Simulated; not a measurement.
**N2 on Ag(110), ontop start, 2x2 cell: photoemission fingerprints**

Aim: how the adsorbate changes the work function, the valence spectrum and the core levels in N2 on Ag(110), ontop start, 2x2 cell. Spin–orbit coupling is left out of the bands throughout.

Main program and level: unnamed code; DFT, PBE, plane-wave PAW, scalar-relativistic; PAW set soft_1.

### 1. Set-up

The cell holds 5 atoms: 5 Ag. Its edges and angles: a = 4.150 Å, b = 2.934 Å, c = 20.869 Å, α = 90.0°, β = 90.0°, γ = 90.0°. It derives from Ag. Vacuum lies along c.

### 2. The clean face

The clean face is the reference for what the added atoms change.

input.yaml

```yaml
crystal:
  lattice:
    - [4.15, 0.0, 0.0]
    - [0.0, 2.9344931419, 0.0]
    - [0.0, 0.0, 20.8689862838]
  atoms:
    - { symbol: Ag, position: [0.0, 0.0, 0.64061503] }
    - { symbol: Ag, position: [0.5, 0.5, 0.570307515] }
    - { symbol: Ag, position: [0.0, 0.0, 0.5] }
    - { symbol: Ag, position: [0.5, 0.5, 0.429692485] }
    - { symbol: Ag, position: [0.0, 0.0, 0.35938497] }
kpoints:
  mp_grid: { grid: [10, 14, 1] }
scf:
  occupations: { method: fermi_dirac, width: 0.05 }
  n_extra_bands: 12
hamiltonian:
  xc: pbe
  pseudopotentials: { kind: paw, paw: { folder: soft_1 } }
output:
  forces: true
  write_potential: true
  volumetric_format: []
  dos:
    projected: true
    de: 0.05
    e_range: [-30, 12]
    method: { smearing: { sigma: 0.1, scheme: gaussian } }
efield:
  axis: 3
  dipole_correction: true
relax:
  f_tol: 0.03
  max_steps: 50
  constraints: [{ sites: [2, 3, 4] }]
```

On the command line:

```bash
$ dft run input.yaml --threads 8 --pin off --max-ram 40960MiB --backend cuda --events-out ev --progress --plain --runs-dir out
```

Numbers of over 12 decimals in the logs are rounded to 6 here.

The program printed:

```text
The last accepted step is kept in <dir> (removed where the run ends without a failure and the disk answers)
scf.n_extra_bands = 12 over 48 filled bands (N_el = 95.0): the run solves 60 bands
Engine: dft, aarch64-unknown-linux-gnu
Pseudopotentials: kind: paw
Pseudopotential: Ag, paw, valence charge 19, recommended cutoff 420 eV (normal), soft_1/Ag.paw
Functional definition: PBE
  parameter kappa = 0.804
  parameter beta = 0.066725
  exchange = pbe_x(kappa = kappa, mu = beta*pi^2/3)
  correlation = pbe_c(beta = beta)
[...]
Crystal: 5 atoms, lattice volume = 254.146 Å³
Basis set: ecut = 420 eV, 4937 PW (Γ), exchange–correlation on 60×40×288 points (8 copies of the dense FFT grid, shifted against one another)
Bands: 60, of which v1, the nominal top of the filled ones, is band 48 counted from 1 (47 counted from 0)
Symmetry: 4 space group operations
k-points: 48 of 140
Non-local potential: Ag, projectors of the file, l = 0: 3, l = 1: 2, l = 2: 2, l = 3: 1
PAW form: soft (Blöchl's): semilocal exchange-correlation on the pseudo side does not see the compensation charge
PAW one-centre angular grid: Ag, 590 points (default); XC on 64 Gauss nodes
Initial density: superposition of atomic densities (neutral atoms: chi_scale 0, normalization atom)
Initial wavefunctions: pseudopotential atomic-orbital guess
[...]
Functional: x = pbe(κ = 0.804, μ = 0.219515), c = pbe(β = 0.066725)
SCF iter   1: F=—  HF=-37952.627470 eV  |F-HF|=—  |Δ(HF+E_count)|=         —  Δρ=3.35e-2  dr2=3.49e0  ethr=3.10e-3  p=0.000 e·Å  D=9.79e-14 V/Å  ΔV_dip=-0.00 eV  dr2_dipole=6.73e-9  V_vac-E_F(+/−)=4.58/4.58 eV  ⟨swp⟩=8.1  Hψ=12704  notcnv=0  defer=35
efield: sawtooth ramp at fractional position 0.9500 (placed from the atoms, in the widest stretch of the axis that holds none; the zero of the levels goes with the place), width 0.1000; the density the first Hamiltonian is built on has a dipole p = 0.000 e·Å; the dipole correction subtracts the counter field D = 9.79e-14 V/Å, which shifts the + side's vacuum level by -0.00 eV against the − side's; the planar-averaged density in the ramp window peaks in size at 2.6e-6 e/Å³
preconditioner: auto → LDOS  [metal: Δε(μ)=0.051 eV  Ē_g=9.101 eV  σ=0.050 eV  W_gap=0.24  n_scr=46 (ndim 8)  ℏωp=17.3 eV  f_vac=0.588  D(μ)=1.96/eV (n_scr^D=6)  β→1.0]
SCF iter   2: F=—  HF=-37952.964226 eV  |F-HF|=—  |Δ(HF+E_count)|=   3.37e-1  Δρ=4.47e-2  dr2=4.25e0  ethr=3.10e-3  p=-0.000 e·Å  D=-7.38e-6 V/Å  ΔV_dip=0.00 eV  dr2_dipole=8.25e-9  V_vac-E_F(+/−)=4.20/4.20 eV  ⟨swp⟩=2.7  Hψ=6277  notcnv=0  defer=168
[...]
SCF iter   6: F=-37951.704280 eV  HF=-37951.704282 eV  |F-HF|=2.92e-6  |Δ(HF+E_count)|=   7.46e-5  Δρ=6.23e-5  dr2=1.66e-5  ethr=2.37e-8  p=-0.000 e·Å  D=-1.16e-7 V/Å  ΔV_dip=0.00 eV  dr2_dipole=9.99e-15  V_vac-E_F(+/−)=4.20/4.20 eV  ⟨swp⟩=15.8  Hψ=26608  notcnv=0
SCF 1 converged in 6 iterations: F = -37951.704280 eV  dr2 = 1.66e-5
  greatest PAW one-centre occupation: 1.001 electrons in one spin orbital (limit 2), on the Ag atom at site 3 (counted from 0), in its partial waves of l = 0
relax step   1: F+E_penalty+E_count = -37951.70427958 eV  Δ(F+E_penalty+E_count) = +0.000e0 eV  max|allowed force component| = 2.656e-1 eV/Å  Δτ_max = 0.0000 Å  (6 SCF iters, dr2 threshold 2.25e-5 eV, accepted)
[...]
iter 1 solved again at ethr=6.56e-6 eV; its pass at ethr=3.10e-3 eV (dr2=6.23e-3 eV) is discarded
SCF iter   1: F=—  HF=-37951.719171 eV  |F-HF|=—  |Δ(HF+E_count)|=         —  Δρ=1.42e-3  dr2=5.06e-3  ethr=6.56e-6  p=0.000 e·Å  D=5.95e-7 V/Å  ΔV_dip=-0.00 eV  dr2_dipole=5.36e-7  V_vac-E_F(+/−)=4.20/4.20 eV  ⟨swp⟩=2.2  Hψ=9888  notcnv=0  defer=240
efield: sawtooth ramp at fractional position 0.9500 (handed on by an earlier solve), width 0.1000; the density the first Hamiltonian is built on has a dipole p = 0.000 e·Å; the dipole correction subtracts the counter field D = 5.95e-7 V/Å, which shifts the + side's vacuum level by -0.00 eV against the − side's; the planar-averaged density in the ramp window peaks in size at 2.9e-6 e/Å³
preconditioner: auto → LDOS  [metal: Δε(μ)=0.023 eV  Ē_g=9.383 eV  σ=0.050 eV  W_gap=0.11  n_scr=46 (ndim 8)  ℏωp=17.3 eV  f_vac=0.591  D(μ)=1.92/eV (n_scr^D=6)  β→1.0]
[...]
SCF 2 converged in 5 iterations: F = -37951.720541 eV  dr2 = 8.27e-7
[...]
relax step   2: F+E_penalty+E_count = -37951.72054097 eV  Δ(F+E_penalty+E_count) = -1.626e-2 eV  max|allowed force component| = 1.665e-2 eV/Å  Δτ_max = 0.0803 Å  (5 SCF iters, dr2 threshold 4.41e-6 eV, accepted)
[...]
SCF 3 converged in 4 iterations: F = -37951.720541 eV  dr2 = 1.21e-9
relax step   3: F+E_penalty+E_count = -37951.72054140 eV  Δ(F+E_penalty+E_count) = -4.270e-7 eV  max|allowed force component| = 1.650e-2 eV/Å  Δτ_max = 0.0000 Å  (4 SCF iters, accepted)
[...]
SCF converged after 4 iterations
Free energy (F): -37951.720541 eV
Harris-Foulkes:  -37951.720541 eV  (|F-HF|=2.21e-9)
Internal energy: -37951.705466 eV  (E = F + TS)
E sigma→0 (E₀):  -37951.713004 eV
Entropy (-TS):   -0.015076 eV (-3.015 meV/atom)
Fermi energy:    2.983538 eV
Dipole field:    D = -0.000974 V/Å  (p = -0.001368 e·Å, saw-weighted, corrected)
Work function:   Φ+ = 4.2247 eV   Φ− = 4.2044 eV
Levels:          The Fermi level and band energies are counted from a zero that moves with the ramp; work functions are not
--- Per-component energies (eV) ---
  E_band       = -2507.856898
  E_kinetic    = 2337.239698
  E_local      = -111071.403968  (includes V_loc(G=0)·N_el)
  E_nonlocal   = 160.186554
  E_hartree    = 54786.864646
  E_xc         = -791.479803
  E_vxc        = -1001.172723  (∫ρ·V_xc dr)
  E_paw        = -19780.221362  (= ΣΔE_a)
  E_vpaw       = -2506.432796  (= ΣTr[D̂ρ^β])
  E_aug_tail   = 0.001956  (compensation charges beyond the density's cutoff)
  E_efield     = 0.000001  (sawtooth field / dipole correction)
  E_vefield    = -0.000642  (∫n·V_field dr)
  E_ewald      = 36407.106813
  E_smearing   = -0.015076  (= −TS)
  E_closure    = 0.000000  (closes the sum)
  Σ components = -37951.720541   (vs F -37951.720541, Δ=0.00e0)
--- Forces (eV/Å), atoms counted from 1 ---
  atom   1  Ag    -0.00000000     0.00000000     0.01650484
  atom   2  Ag    -0.00000000     0.00000000     0.00487792
  atom   3  Ag    -0.00000000    -0.00000000    -0.08420419
  atom   4  Ag     0.00000000    -0.00000000    -0.21171649
  atom   5  Ag    -0.00000000     0.00000000     0.27454226
  max |Σ_I F_I| component: 4.33e-6 eV/Å
--- Band table (eV; the first three rows and the last of 48) ---
  k-point 0: bands = [... 44 lower, -0.0390, 0.0465, 0.2430, 1.5512, 3.7405, 5.6098, 6.0032, 7.2750, ... 8 higher]
  k-point 1: bands = [... 44 lower, -0.0528, 0.1246, 0.1773, 1.6281, 3.8470, 5.8244, 6.1022, 7.3652, ... 8 higher]
  k-point 2: bands = [... 44 lower, -0.0329, 0.0374, 0.2130, 1.8578, 4.1536, 6.3893, 6.4182, 7.6334, ... 8 higher]
  k-point 47: bands = [... 44 lower, 0.2215, 3.5947, 3.7515, 5.6396, 6.0289, 6.4970, 6.6340, 6.9972, ... 8 higher]
--- Relaxed structure (3 steps of the walk, 3 accepted, 0 SCFs on fresh bases) ---
  F+E_penalty+E_count = -37951.72054140 eV   max|allowed force component| = 1.650e-2 eV/Å
  atoms:
    - { symbol: Ag, position: [0, 0, 0.636766] }
    - { symbol: Ag, position: [0.5, 0.500000, 0.572490] }
    - { symbol: Ag, position: [0.0, 0.0, 0.5] }
    - { symbol: Ag, position: [0.5, 0.500000, 0.429692] }
    - { symbol: Ag, position: [0.0, 0.0, 0.359385] }
```

Run time: 3.9 s. Hardware: 1 × NVIDIA GB200 with 8 threads of Arm Neoverse V2, shared host; peak memory 1.4 GiB.

The steps of the relaxation:

| step | energy less that of the first step (eV) | largest force component (eV/Å) |
| --- | --- | --- |
| 1 | 0.0000 | 0.2656 |
| 2 | -0.0163 | 0.0166 |
| 3 | -0.0163 | 0.0165 |

The run keeps the 4 symmetry operations that it works with, so distortions that break them were not tested.

The atoms that moved most (Å):

| atom | dx | dy | dz | length |
| --- | --- | --- | --- | --- |
| Ag1 | 0.000 | 0.000 | -0.080 | 0.080 |
| Ag2 | 0.000 | 0.000 | 0.046 | 0.046 |

The relaxed structure:

```xyz
5
Lattice="4.1500 0.0000 0.0000 0.0000 2.9345 0.0000 0.0000 0.0000 20.8690" Properties=species:S:1:pos:R:3
Ag    0.0000    0.0000   13.2887
Ag    2.0750    1.4672   11.9473
Ag    0.0000    0.0000   10.4345
Ag    2.0750    1.4672    8.9672
Ag    0.0000    0.0000    7.5000
```

This step gave:

- free energy: -37951.7205 eV
- energy at zero smearing: -37951.7130 eV
- smearing term TS: 0.01508 eV
- Fermi energy: 2.984 eV
- symmetry operations: 4
- zero of energy: Fermi level
- share of occupied states in no projected shell: 0.0089 of the occupied states in the window
- DOS at the Fermi level: 1.906 states/eV/cell
- work function, upper face: 4.225 eV
- work function, lower face: 4.204 eV

Maxima picked by a test of local sharpness, so broad peaks and shoulders can be missing; peaks within 0.45 eV of a curve's cut are left out. Valence peaks, by row:

| photon energy (eV) | binding energy (eV) | height (% of the maximum within 13 eV) | main shell | its share (%) |
| --- | --- | --- | --- | --- |
| 21.2 | 4.15 | 92.53 | Ag 4d | 99.87 |
| 21.2 | 3.2 | 100 | Ag 4d | 99.92 |
| 40.8 | 4.1 | 92.38 | Ag 4d | 99.96 |
| 40.8 | 3.2 | 100 | Ag 4d | 99.97 |
| 400 | 4.15 | 92.56 | Ag 4d | 99.67 |
| 400 | 3.2 | 100 | Ag 4d | 99.74 |
| 1487 | 4.15 | 92.63 | Ag 4d | 99.37 |
| 1487 | 3.2 | 100 | Ag 4d | 99.51 |
| 5415 | 4.15 | 93.24 | Ag 4d | 96.44 |
| 5415 | 3.2 | 100 | Ag 4d | 97.22 |
| 5415 | 1.35 | 10.4 | Ag 5s | 49.93 |
| 5415 | 0.55 | 8.491 | Ag 5s | 63.19 |

From the Fermi level. The planar mean, electrostatic potential by z:

| z (Å) | planar mean, electrostatic potential (eV) |
| --- | --- |
| 0.0 | 4.21 |
| 0.5 | 4.21 |
| 1.0 | 4.20 |
| 1.5 | 4.20 |
| 2.0 | 4.20 |
| 2.5 | 4.20 |
| 3.0 | 4.20 |
| 3.5 | 4.20 |
| 4.0 | 4.20 |
| 4.5 | 4.19 |
| 5.0 | 4.16 |
| 5.5 | 4.05 |
| 6.0 | 3.64 |
| 6.5 | 2.02 |
| 7.0 | -2.97 |
| 7.5 | -4.56 |
| 8.0 | -5.01 |
| 8.5 | -5.10 |
| 9.0 | -5.01 |
| 9.5 | -5.23 |
| 10.0 | -5.21 |
| 10.5 | -5.01 |
| 11.0 | -4.82 |
| 11.5 | -4.98 |
| 12.0 | -5.21 |
| 12.5 | -6.41 |
| 13.0 | -5.52 |
| 13.5 | -4.41 |
| 14.0 | -0.897 |
| 14.5 | 3.05 |
| 15.0 | 3.90 |
| 15.5 | 4.13 |
| 16.0 | 4.20 |
| 16.5 | 4.22 |
| 17.0 | 4.22 |
| 17.5 | 4.22 |
| 18.0 | 4.22 |
| 18.5 | 4.22 |
| 19.0 | 4.22 |
| 19.5 | 4.22 |
| 20.0 | 4.22 |
| 20.5 | 4.22 |

Recipe: projected DOS times atomic cross section and asymmetry factor (linear light, 30° from the polarisation), occupied states only, Fermi edge at 77 K, a Lorentzian width of 0.2 eV growing by 0.05 eV per eV of binding energy, and a resolution of 0.2 eV. Each atom is damped by exp[−depth/(λ cos θ)], θ = 30° from the normal, λ from the universal curve. Curves are cut 10 eV under the photon energy, above any shell that the free atom's threshold puts out of reach, or at the lower edge of the window: 8.6 eV at 21.2 eV, 8.6 eV at 40.8 eV, 8.6 eV at 400 eV, 8.6 eV at 1486.7 eV and 8.6 eV at 5414.7 eV. Matrix elements of the solid and inelastic losses aren't modelled, nor non-dipole terms, which matter above 3 keV.

How the area divides among the shells (%):

| shell | 21.2 eV | 40.8 eV | 400 eV | 1486.7 eV | 5414.7 eV |
| --- | --- | --- | --- | --- | --- |
| Ag 5s | 0.1 | 0.1 | 0.9 | 1.6 | 9.0 |
| Ag 4d | 99.7 | 99.9 | 99.1 | 98.3 | 90.8 |

Cross sections used, in Mb an electron:

| shell | 21.2 eV | 40.8 eV | 400 eV | 1486.7 eV | 5414.7 eV |
| --- | --- | --- | --- | --- | --- |
| Ag 5s | 0.011 | 0.022 | 0.0024 | 2.7e-4 | 2.4e-5 |
| Ag 4d | 1.9 | 3.6 | 0.037 | 0.0021 | 3.5e-5 |

At the Fermi level the DOS is 1.91 states/eV a cell.

### 3. Relaxation

System of this step: Ag10N. The cell holds 22 atoms: 2 N and 20 Ag. Cell: a = 8.300 Å, b = 5.869 Å, c = 23.939 Å, α = 90.0°, β = 90.0°, γ = 90.0°. It derives from Ag. How the cell was made: adsorbate; added: N2; site: ontop; coverage 0.25 monolayer; cell: 2x2; on one face. Regions: ad, 2 atoms (2 N); L1, 4 atoms (4 Ag); L2, 4 atoms (4 Ag); L3, 4 atoms (4 Ag); rest, 8 atoms (8 Ag). Vacuum lies along c.

Levels and vacuum steps follow bond lengths, so the atoms are relaxed first. 12 atoms are held to stand for the bulk. A dipole correction cancels the field between unlike faces.

input.yaml

```yaml
crystal:
  lattice:
    - [8.3, 0.0, 0.0]
    - [0.0, 5.8689862838, 0.0]
    - [0.0, 0.0, 23.9389862838]
  atoms:
    - { symbol: "N", position: [0.001992234, 0.0, 0.686703526] }
    - { symbol: "N", position: [0.001385422, 0.0, 0.639917919] }
    - { symbol: Ag, position: [0.0, 0.0, 0.558460836] }
    - { symbol: Ag, position: [0.5, 0.0, 0.558460836] }
    - { symbol: Ag, position: [0.0, 0.5, 0.558460836] }
    - { symbol: Ag, position: [0.5, 0.5, 0.558460836] }
    - { symbol: Ag, position: [0.25, 0.25, 0.497169745] }
    - { symbol: Ag, position: [0.75, 0.25, 0.497169745] }
    - { symbol: Ag, position: [0.25, 0.75, 0.497169745] }
    - { symbol: Ag, position: [0.75, 0.75, 0.497169745] }
    - { symbol: Ag, position: [0.0, 0.0, 0.435878655] }
    - { symbol: Ag, position: [0.5, 0.0, 0.435878655] }
    - { symbol: Ag, position: [0.0, 0.5, 0.435878655] }
    - { symbol: Ag, position: [0.5, 0.5, 0.435878655] }
    - { symbol: Ag, position: [0.25, 0.25, 0.374587565] }
    - { symbol: Ag, position: [0.75, 0.25, 0.374587565] }
    - { symbol: Ag, position: [0.25, 0.75, 0.374587565] }
    - { symbol: Ag, position: [0.75, 0.75, 0.374587565] }
    - { symbol: Ag, position: [0.0, 0.0, 0.313296474] }
    - { symbol: Ag, position: [0.5, 0.0, 0.313296474] }
    - { symbol: Ag, position: [0.0, 0.5, 0.313296474] }
    - { symbol: Ag, position: [0.5, 0.5, 0.313296474] }
kpoints:
  mp_grid: { grid: [4, 6, 1] }
scf:
  occupations: { method: fermi_dirac, width: 0.05 }
  n_extra_bands: 17
hamiltonian:
  xc: pbe
  pseudopotentials: { kind: paw, paw: { folder: soft_1 } }
output:
  forces: true
  write_potential: true
  volumetric_format: []
efield:
  axis: 3
  dipole_correction: true
relax:
  f_tol: 0.03
  max_steps: 45
  constraints: [{ sites: [10, 11, 12, 13, 14, 15, 16, 17, 18, 19, 20, 21] }]
```

The program printed:

```text
[...]
concurrent solve slots: 6 of 8 are kept, ahead of what memory takes: no pass of the eigensolver takes more rounds on 6
[...]
Crystal: 22 atoms, lattice volume = 1166.130 Å³
Basis set: ecut = 420 eV, 22777 PW (Γ), exchange–correlation on 120×80×324 points (8 copies of the dense FFT grid, shifted against one another)
Bands: 212, of which v1, the nominal top of the filled ones, is band 195 counted from 1 (194 counted from 0)
Symmetry: 2 space group operations
[...]
k-points: 12 of 24 (time reversal used)
[...]
SCF iter   1: F=—  HF=-152578.958752 eV  |F-HF|=—  |Δ(HF+E_count)|=         —  Δρ=3.76e-2  dr2=1.87e1  ethr=3.10e-3  p=-0.000 e·Å  D=-4.42e-7 V/Å  ΔV_dip=0.00 eV  dr2_dipole=2.38e-1  V_vac-E_F(+/−)=4.62/4.62 eV  ⟨swp⟩=6.7  Hψ=10200  notcnv=0  defer=8
[...]
SCF iter   2: F=—  HF=-152579.936075 eV  |F-HF|=—  |Δ(HF+E_count)|=   9.77e-1  Δρ=4.50e-2  dr2=1.98e1  ethr=3.10e-3  p=0.114 e·Å  D=1.77e-2 V/Å  ΔV_dip=-0.42 eV  dr2_dipole=5.01e-3  V_vac-E_F(+/−)=3.80/4.23 eV  ⟨swp⟩=3.0  Hψ=5909  notcnv=0  defer=60
[...]
SCF iter   8: F=-152574.251095 eV  HF=-152574.251087 eV  |F-HF|=8.15e-6  |Δ(HF+E_count)|=   4.32e-5  Δρ=1.79e-5  dr2=5.25e-6  ethr=5.77e-9  p=0.044 e·Å  D=6.84e-3 V/Å  ΔV_dip=-0.16 eV  dr2_dipole=3.67e-7  V_vac-E_F(+/−)=4.06/4.22 eV  ⟨swp⟩=11.9  Hψ=25093  notcnv=0
SCF 1 converged in 8 iterations: F = -152574.251095 eV  dr2 = 5.25e-6
[...]
relax step   1: F+E_penalty+E_count = -152574.25109489 eV  Δ(F+E_penalty+E_count) = +0.000e0 eV  max|allowed force component| = 3.493e0 eV/Å  Δτ_max = 0.0000 Å  (8 SCF iters, dr2 threshold 2.25e-5 eV, accepted)
[...]
SCF 2 converged in 6 iterations: F = -152574.530031 eV  dr2 = 8.05e-6
[...]
SCF 4 converged in 7 iterations: F = -152574.792667 eV  dr2 = 1.01e-6
[...]
SCF 6 converged in 7 iterations: F = -152574.854005 eV  dr2 = 1.17e-6
[...]
SCF 8 converged in 6 iterations: F = -152574.871990 eV  dr2 = 5.05e-7
[...]
SCF 10 converged in 8 iterations: F = -152574.875880 eV  dr2 = 2.19e-8
[...]
SCF 12 converged in 6 iterations: F = -152574.875918 eV  dr2 = 9.97e-7
[...]
SCF 14 converged in 7 iterations: F = -152574.885577 eV  dr2 = 1.53e-7
[...]
SCF 16 converged in 8 iterations: F = -152574.889973 eV  dr2 = 2.23e-8
[...]
SCF 18 converged in 3 iterations: F = -152574.890784 eV  dr2 = 3.36e-8
[...]
SCF 20 converged in 8 iterations: F = -152574.891030 eV  dr2 = 5.11e-9
[...]
SCF 22 converged in 9 iterations: F = -152574.891318 eV  dr2 = 3.23e-9
[...]
--- Relaxed structure (22 steps of the walk, 20 accepted, 0 SCFs on fresh bases) ---
  F+E_penalty+E_count = -152574.89131820 eV   max|allowed force component| = 2.862e-2 eV/Å
  atoms:
    - { symbol: N, position: [0.109198, -1.6832371651863808e-17, 0.751530] }
    - { symbol: N, position: [0.025768, -3.828312785726143e-18, 0.715720] }
    - { symbol: Ag, position: [8.870704320301307e-6, 0, 0.555427] }
    - { symbol: Ag, position: [0.500009, 0, 0.555288] }
    - { symbol: Ag, position: [-2.3267582171013043e-5, 0.500000, 0.555240] }
    - { symbol: Ag, position: [0.500045, 0.500000, 0.555281] }
    - { symbol: Ag, position: [0.249957, 0.249937, 0.499158] }
    - { symbol: Ag, position: [0.750033, 0.249945, 0.499114] }
    - { symbol: Ag, position: [0.249957, 0.750063, 0.499158] }
    - { symbol: Ag, position: [0.750033, 0.750055, 0.499114] }
    - { symbol: Ag, position: [0.0, 0.0, 0.435879] }
    - { symbol: Ag, position: [0.5, 0.0, 0.435879] }
    - { symbol: Ag, position: [0.0, 0.500000, 0.435879] }
    - { symbol: Ag, position: [0.5, 0.500000, 0.435879] }
    - { symbol: Ag, position: [0.25, 0.250000, 0.374587565] }
    - { symbol: Ag, position: [0.750000, 0.250000, 0.374587565] }
    - { symbol: Ag, position: [0.25, 0.750000, 0.374587565] }
    - { symbol: Ag, position: [0.750000, 0.750000, 0.374587565] }
    - { symbol: Ag, position: [0.0, 0.0, 0.313296474] }
    - { symbol: Ag, position: [0.5, 0.0, 0.313296474] }
    - { symbol: Ag, position: [0.0, 0.500000, 0.313296474] }
    - { symbol: Ag, position: [0.5, 0.500000, 0.313296474] }
```

Wall time 27 s (1 × NVIDIA GB200 with 8 threads); peak memory 1.7 GiB; 91 s of CPU time.

Relaxation path:

| step | energy less that of the first step (eV) | largest force component (eV/Å) |
| --- | --- | --- |
| 1 | 0.0000 | 3.4927 |
| 2 | -0.2789 | 1.8182 |
| 3 | -0.4452 | 0.7555 |
| 4 | -0.5416 | 0.9076 |
| 5 | -0.5607 | 2.2011 |
| 6 | -0.6029 | 0.5620 |
| 7 | -0.6174 | 0.2312 |
| 8 | -0.6209 | 0.2317 |
| 9 | -0.6065 | 1.2045 |
| 10 | -0.6248 | 0.1474 |
| 11 | -0.6292 | 0.1811 |
| 12 | -0.6248 | 1.3825 |
| 13 | -0.6323 | 0.1202 |
| 14 | -0.6345 | 0.0942 |
| 15 | -0.6368 | 0.0986 |
| 16 | -0.6389 | 0.0671 |
| 17 | -0.6397 | 0.0291 |
| 18 | -0.6397 | 0.0304 |
| 19 | -0.6398 | 0.0103 |
| 20 | -0.6399 | 0.0117 |
| 21 | -0.6400 | 0.0244 |
| 22 | -0.6402 | 0.0286 |

Relaxation steps 9, 12 were tried and not accepted.

The run keeps the 2 symmetry operations that it works with, so distortions that break them were not tested.

The atoms that moved most (Å):

| atom | dx | dy | dz | length |
| --- | --- | --- | --- | --- |
| N2 | 0.202 | 0.000 | 1.815 | 1.826 |
| N1 | 0.890 | 0.000 | 1.552 | 1.789 |
| Ag5 | 0.000 | 0.000 | -0.077 | 0.077 |
| Ag6 | 0.000 | 0.000 | -0.076 | 0.076 |
| Ag4 | 0.000 | 0.000 | -0.076 | 0.076 |
| Ag3 | 0.000 | 0.000 | -0.073 | 0.073 |
| Ag9 | 0.000 | 0.000 | 0.048 | 0.048 |
| Ag7 | 0.000 | 0.000 | 0.048 | 0.048 |

This step gave:

```
free energy               : -152574.8913 eV
energy at zero smearing   : -152574.8671 eV
smearing term TS          : 0.04842 eV
Fermi energy              : 2.288 eV
symmetry operations       : 2
work function, upper face : 4.162 eV
work function, lower face : 4.159 eV
```

The relaxation ends 29 meV an atom lower, with a largest force component of 0.029 eV/Å on the free atoms. Between step 2 and this run (22 atoms) the value for the work function, upper face moves from 4.22 eV to 4.16 eV.

(Continued in part 2 of 4.)

[Logs are printed without paths, hosts, clocks, repeated set-up lines and the standing remarks that a program may print on its own settings, such as how far it seeks lower states.]

[Hosts, paths, dates, database ids (printed as entryN), source tags and the programs' standing remarks are cut or masked in the printed files.]

[Maps of the electrostatic potential energy from the program leave out the sawtooth potential of an applied field or a dipole correction, so their vacuum need not be flat; work functions include it.]
